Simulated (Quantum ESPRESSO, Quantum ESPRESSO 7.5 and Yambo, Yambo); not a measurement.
# ZrS2 (1T monolayer): a self-consistent loop beyond G0W0, cycle by cycle

Aim: iterate the self-energy on ZrS2 (1T monolayer) and follow the gap from cycle to cycle.

Method: PBE and many-body steps on it, plane waves, in Quantum ESPRESSO 7.5 and Yambo 5.3.0.

### Step 1. The structure

The cell holds 3 atoms: 1 Zr and 2 S. Its edges and angles: a = 3.686 Å, b = 3.686 Å, c = 16.000 Å, α = 90.0°, β = 90.0°, γ = 120.0°. Vacuum lies along c.

The structure was relaxed with PBE. The runs that relaxed it are not among those shown.

### Step 2. Empty states on the mesh, 6×6×1 mesh, 100 bands

This step: Quantum ESPRESSO 7.5; DFT, PBE, plane waves, norm-conserving pseudopotentials.

The sums over transitions need many empty states on a uniform mesh; this step solves for them.

pw.in reads:

```
&control
  calculation = 'nscf'
  prefix = 'x'
  outdir = 'o'
  pseudo_dir = 'pseudo'
/
&system
  ibrav = 0
  nat = 3
  ntyp = 2
  ecutwfc = 58.0
  nbnd = 100
  force_symmorphic = .true.
/
&electrons
  conv_thr = 1e-9
  electron_maxstep = 80
  diago_full_acc = .true.
  diago_thr_init = 5e-6
/
ATOMIC_SPECIES
  Zr 91.224 Zr.upf
  S 32.06 S.upf
CELL_PARAMETERS angstrom
  3.6856801499 0.0000000000 0.0000000000
  -1.8428400750 3.1918926401 0.0000000000
  0.0000000000 0.0000000000 16.0000000000
ATOMIC_POSITIONS crystal
  Zr 0.0000000000 0.0000000000 0.5000000000
  S 0.3333333333 0.6666666667 0.5905314995
  S 0.6666666667 0.3333333333 0.4094685005
K_POINTS automatic
  6 6 1 0 0 0
```

Run with:

```sh
$ OMP_NUM_THREADS=1 mpirun -n 4 pw.x -nk 4 -in pw.in > pw.out
```

The log of the run:

```text
Program PWSCF v.7.5 starts

     This program is part of the open-source Quantum ESPRESSO suite
     for quantum simulation of materials; please cite
         "P. Giannozzi et al., J. Phys.:Condens. Matter 21 395502 (2009);
         "P. Giannozzi et al., J. Phys.:Condens. Matter 29 465901 (2017);
         "P. Giannozzi et al., J. Chem. Phys. 152 154105 (2020);
     in publications or presentations arising from this work. More details at

     Atomic positions and unit cell read from directory:
     o/x.save/

     Message from routine setup:
[...]
k = 0.0000 0.3849 0.0000 (  9476 PWs)   bands (ev):

[...]
28.7034  28.9845  29.3923  29.5359  29.9818  30.1853  30.5209  30.6498
    30.9569  31.0013  31.3001  31.3874  31.8331  31.9029  32.3902  32.5020
    32.6865  33.0697  33.3426  33.9020

          k = 0.0000-0.5774 0.0000 (  9422 PWs)   bands (ev):

     [... further k-points ...]

     highest occupied, lowest unoccupied level (ev):    -1.6019   -0.4066

     XML data file, pseudopotentials, collected wavefunctions

=------------------------------------------------------------------------------=
   JOB DONE.
=------------------------------------------------------------------------------=
```

It took 18 s on 4 MPI ranks of Intel Xeon Platinum 8375C at 2.90GHz (Ice Lake), shared host; peak memory 0.62 GiB; 72 s of CPU time.

Numbers from this step:

```yaml
gap: 1.195 eV
k_of_the_valence_top: 0, 0, 0
k_of_the_conduction_bottom: 0, -0.5, 0
least_direct_gap: 1.688 eV
k_points_computed: 7
lowest_point_of_the_top_converged_band_above_the_valence_top: 34.38 eV
```

On this mesh the gap is 1.195 eV.

The density comes from a self-consistent run that is not shown.

### Step 3. Conversion and set-up

This step: Yambo 5.3.0; conversion and set-up on PBE, plane waves, norm-conserving pseudopotentials.

The states are converted to the many-body program's format and the q mesh is built.

Run with:

```sh
$ (cd o/x.save; p2y > p2y.log; mv SAVE ../..); yambo > setup.log
```

The log of the run:

```text
 Yambo, version 5.3.0

 [02] CORE Variables Setup
 =========================

  [02.01] Unit cells
  ==================

  Cell kind             :  HCP
  Atoms in the cell     :  Zr  S
  number of Zr atoms    :  1
  number of S  atoms    :  2

  List of atomic masses
  Mass of Zr    :  91.22400
  Mass of S     :  32.06000

  List of atomic coordinates    : [cc]
  Zr1       :   0.00000   0.00000  15.11781  order 1
  S1       : -0.41124E-09   4.0212       17.855      order 2
  S2       :   3.48246   2.01060  12.38053  order 3

[...]
BZ  Q-points                                      :   36

 K/Q-points units:
 rlu = crystal or reduced units; cc = cartesian coordinates; iku = interal k-units

 Q [1]          [rlu]:  0.000000  0.000000  0.000000
 Q [2]          [rlu]: -0.11185E-16  0.16667       0.0000
 Q [3]          [rlu]: -0.22369E-16  0.33333       0.0000
 Q [4]          [rlu]:  0.33554E-16 -0.50000       0.0000
 Q [5]          [rlu]:  0.166667  0.166667  0.000000
 Q [6]          [rlu]:  0.166667  0.333333  0.000000
 Q [7]          [rlu]:  0.333333  0.333333  0.000000

  [03.01] X indexes
  =================

   [03.01.01] Sigma indexes
   ========================

 [06] Game Over & Game summary
```

### Step 4. G0W0

Now the one-shot GW correction: screening in the RPA, then the self-energy of the levels asked for.

This step: G0W0 on PBE, plane waves, norm-conserving pseudopotentials.

gw1.in reads:

```
HF_and_locXC
gw0
dyson
ppa
em1d
rim_cut
rim_w
RandQpts= 3000000
RandGvec= 100 RL
CUTGeo= "slab z"
RandGvecW= 9 RL
EXXRLvcs= 58 Ry
VXCRLvcs= 232 Ry
Chimod= "HARTREE"
% BndsRnXp
 1 | 100 |
%
NGsBlkXp= 8 Ry
% LongDrXp
 1 | 1 | 0 |
%
% GbndRnge
 1 | 100 |
%
DysSolver= "n"
ExtendOut
PPAPntXp= 27.21138 eV
% QPkrange
 1 | 7 | 5 | 17 |
%
```

Run with:

```sh
$ OMP_NUM_THREADS=1 mpirun -n 4 yambo -F gw1.in -J gw1 -C gw1 > gw1.log
```

The log of the run:

```text
 Yambo, version 5.3.0

 [02] CORE Variables Setup
 =========================

  [... cell, symmetries and grids as in the set-up ...]

  [02.05] Energies & Occupations
  ==============================

  [X] === General ===
  [X] Electronic Temperature                        :  0.000000  0.000000 [eV K]
  [X] Bosonic    Temperature                        :  0.000000  0.000000 [eV K]
  [X] Finite Temperature mode                       : no
  [X] El. density                                   :  0.12750E+24 [cm-3]
  [X] Fermi Level                                   : -1.601933 [eV]

  [X] === Gaps and Widths ===
  [X] Conduction Band Min                           :  1.195335 [eV]
  [X] Valence Band Max                              :  0.000000 [eV]
  [X] Filled Bands                                  :  12
  [X] Empty Bands                                   :   13  100
  [X] Direct Gap                                    :  1.687896 [eV]
  [X] Direct Gap localized at k                     :  1
  [X] Indirect Gap                                  :  1.195335 [eV]
  [X] Indirect Gap between kpts                     :   1   4
  [X] Last valence band width                       :  1.513109 [eV]
  [X] 1st conduction band width                     :  1.188326 [eV]

 [03] Transferred momenta grid and indexing
 ==========================================

 IBZ Q-points                                      :   7
 BZ  Q-points                                      :   36

 K/Q-points units:
 rlu = crystal or reduced units; cc = cartesian coordinates; iku = interal k-units

 Q [1]          [rlu]:  0.000000  0.000000  0.000000
 Q [2]          [rlu]: -0.11185E-16  0.16667       0.0000
 Q [3]          [rlu]: -0.22369E-16  0.33333       0.0000
 Q [4]          [rlu]:  0.33554E-16 -0.50000       0.0000
 Q [5]          [rlu]:  0.166667  0.166667  0.000000
 Q [6]          [rlu]:  0.166667  0.333333  0.000000
 Q [7]          [rlu]:  0.333333  0.333333  0.000000

 [04] Coloumb potential Random Integration (RIM)
 ===============================================

 Performing RIM of v_slab

  [04.01] RIM initialization
  ==========================

  * Diagonal components only detected *

  8 x (sBL volume)        :  0.043395 [a.u.]
  sBZ random points       :  3000000
  Points outside the sBZ  :  24000829
  RL volume               :  0.195280 [a.u.]
  Integrated volume       :  0.195273 [a.u.]

  [04.02] RIM integrals
  =====================

  Gamma point sphere radius             :  0.040765 [a.u.]
  Points outside the sphere             :  2398884
  [Int_sBZ(q=0) 1/q^2]*(Vol_sBZ)^(-1/3) =:  7.554583
                                 should be <:  7.795600

  Summary of Coulomb integrals for non-metallic bands |Q|[au] RIM/Bare

  Q [1] 0.100000E-4 0.969083 * Q [2] 0.173613 1.029337
  Q [5] 0.300706 1.033098 * Q [3] 0.347225 1.028345
  Q [6] 0.459336 1.018893 * Q [4] 0.520838 1.015275
  Q [7] 0.601412 1.011521
  Non-periodic chartesian directions : none
  Optical renormalization            :  30.23562 [au]
  Polarizability dimension           : length

 [05] Coloumb potential CutOffslab
 =================================

 Cut directionsZ
 Slab Cutoff:Z
 Symmetry test passed : yes

 [06] Dipoles
 ============

  [06.01] Setup: observables and procedures
  =========================================

  [WARNING] [x,Vnl] slows the Dipoles computation. To neglect it rename the ns.kb_pp file

 [07] Dynamic Dielectric Matrix (PPA)
 ====================================

 [WR./gw1//ndb.pp]---------------------------------------------------------------
  Brillouin Zone Q/K grids (IBZ/BZ)                :    7   36    7   36
  RL vectors                                       :  11833 [WF]
  Coulomb cutoff potential                         : slab z
  Electronic Temperature                           :  0.000000 [K]
  Bosonic    Temperature                           :  0.000000 [K]
  PPA    diel. fun.  energies                      : Perdew, Burke & Ernzerhof(X)+Perdew, Burke & Ernzerhof(C)
[...]
<6|nlXC|6> = -21.45929 -0.12883E-16 <6|lXC|6> = -13.96363  0.000000
 <7|nlXC|7> = -15.80793  0.93434E-17 <7|lXC|7> = -11.87663 -0.75527E-15
 <8|nlXC|8> = -16.71289 -0.90181E-17 <8|lXC|8> = -13.58769  0.000000
 <9|nlXC|9> = -16.71289 -0.84680E-18 <9|lXC|9> = -13.58769  0.000000
 <10|nlXC|10> = -15.11111  0.16893E-16 <10|lXC|10> = -12.17109 -0.37763E-15
[...]
Corrections @ K [2] :  [eV]
[...]
Corrections @ K [3] :  [eV]
[...]
Corrections @ K [4] :  [eV]
[...]
Corrections @ K [5] :  [eV]
[...]
Corrections @ K [6] :  [eV]
[...]
Corrections @ K [7] :  [eV]
[...]
<15|nlXC|15> = -8.469201  0.14341E-17 <15|lXC|15> = -14.35042  0.000000
 <16|nlXC|16> = -8.778136 -0.79223E-18 <16|lXC|16> = -14.39176  0.18882E-15
 <17|nlXC|17> = -8.778132  0.15166E-18 <17|lXC|17> = -14.39176  0.18882E-15

  [08.01] Hartree-Fock occupations report
  =======================================

  [Hartree-Fock] === General ===
  [Hartree-Fock] Electronic Temperature             :  0.000000  0.000000 [eV K]
  [Hartree-Fock] Bosonic    Temperature             :  0.000000  0.000000 [eV K]
  [Hartree-Fock] Finite Temperature mode            : no
  [Hartree-Fock] El. density                        :  0.12750E+24 [cm-3]
  [Hartree-Fock] Fermi Level                        : -1.601933 [eV]

  [Hartree-Fock] === Gaps and Widths ===
  [Hartree-Fock] Conduction Band Min                :  5.754746 [eV]
  [Hartree-Fock] Valence Band Max                   : -2.356677 [eV]
  [Hartree-Fock] Filled Bands                       :  12
  [Hartree-Fock] Empty Bands                        :   13  100
  [Hartree-Fock] Direct Gap                         :  9.434074 [eV]
  [Hartree-Fock] Direct Gap localized at k          :  1
  [Hartree-Fock] Indirect Gap                       :  8.111423 [eV]
  [Hartree-Fock] Indirect Gap between kpts          :   1   4
  [Hartree-Fock] Last valence band width            :  2.545168 [eV]
  [Hartree-Fock] 1st conduction band width          :  2.494831 [eV]

 [09] Dyson equation: Newton solver
 ==================================

  [09.01] RIM-W interpolation
  ===========================

  [WARNING] RIM-W works only for 2D semiconductors with slab cutoff
  Found compatible q grid: 2D
  q_min[ 1 ]:  0.16667      0.47741E-11   0.0000     [rlu]
   0.166667  0.083333  0.000000 [iku]
  q_min[ 2 ]:  0.11185E-16  0.16667       0.0000     [rlu]
   0.11185E-16  0.16667       0.0000     [iku]
  G-vectors :   9
  G-vectors loaded:   63
  Number of interpolated frequencies:  2

  Evaluating coefficients q = 0
  Evaluating coefficients q = 0

  [09.02] RIM-W integrals
  =======================

  8 x (sBL volume)        :  0.043395 [a.u.]
  sBZ random points       :  3000000
  Points outside the sBZ  :  24000829
  RL volume               :  0.195280 [a.u.]
  Integrated volume       :  0.195273 [a.u.]

  [09.03] RIM integrals
  =====================

  Comparison between head Wc = W - v averages: < Wc > [au] RIM-W/RIM

   < -Wc [Q = 1] > 0.331149E-1 0.418801E-4 * < -Wc [Q = 2] > 0.004777 0.004595
   < -Wc [Q = 3] > 0.862272E-3 0.845225E-3 * < -Wc [Q = 4] > 0.295572E-3 0.292572E-3
   < -Wc [Q = 5] > 0.001254 0.001223 * < -Wc [Q = 6] > 0.414736E-3 0.409942E-3
   < -Wc [Q = 7] > 0.199562E-3 0.198170E-3

  Comparison between head Wc = W - v averages: < Wc > [au] RIM-W/RIM

   < -Wc [G = 1,G`=0] > 0.331149E-1 0.418801E-4 * < -Wc [G = 2,G`=0] >-0.002140 0.000000
   < -Wc [G = 3,G`=0] >-0.002140 0.000000 * < -Wc [G = 4,G`=0] > 0.499476E-4  0.00000
   < -Wc [G = 5,G`=0] > 0.499285E-4  0.00000 * < -Wc [G = 6,G`=0] > 0.115801E-3  0.00000
   < -Wc [G = 7,G`=0] > 0.115834E-3  0.00000 * < -Wc [G = 8,G`=0] >-0.328884E-4  0.00000
   < -Wc [G = 9,G`=0] >-0.328941E-4  0.00000

 [10] G0W0 (W PPA)
 =================

 [  GW  ] Bands range     :    1  100
 [GW/PPA] G damping       :  0.100000 [eV]

 QP @ state[ 1 ] K range:   1   7
 QP @ state[ 1 ] b range:   5  17

  Sc/G bands                                       :    1  100
  Sc/G damping                                     :  0.100000 ev
  Sc bands terminator                              : no
  Sx RL components                                 :   9583

  QP @ state[ 1 ] K range                          :   1   7
  QP @ state[ 1 ] b range                          :   5  17
  GF energies kind                                 : Perdew, Burke & Ernzerhof(X)+Perdew, Burke & Ernzerhof(C)
  GF WF`s kind                                     : Perdew, Burke & Ernzerhof(X)+Perdew, Burke & Ernzerhof(C)
  Xs energies kind                                 : Perdew, Burke & Ernzerhof(X)+Perdew, Burke & Ernzerhof(C)
  Xs WF`s kind                                     : Perdew, Burke & Ernzerhof(X)+Perdew, Burke & Ernzerhof(C)

 [14] Game Over & Game summary
```

Numbers from this step:

- G0W0 gap on the mesh: 2.691 eV
- starting gap on the mesh: 1.195 eV
- k of the valence top: 0, 0, 0
- k of the conduction bottom: 0, -0.5, 0
- least direct G0W0 gap on the computed points: 3.395 eV
- Z at the valence top: 0.7468
- Z at the conduction bottom: 0.7579

The gap on the mesh goes from 1.20 eV to 2.69 eV, a correction of +1.50 eV.

(Continued in part 2 of 2.)

[Paths, hosts, dates, memory and timing lines, banners, echoed tables and standing remarks are left out of the program output.]

[Logs are printed without paths, hosts, clocks, repeated set-up lines and the standing remarks that a program may print on its own settings, such as how far it seeks lower states.]

[Runs of the session that timed out or met a known fault of the program may be left out.]

[Hosts, paths, dates, database ids (printed as entryN), source tags and the programs' standing remarks are cut or masked in the printed files.]
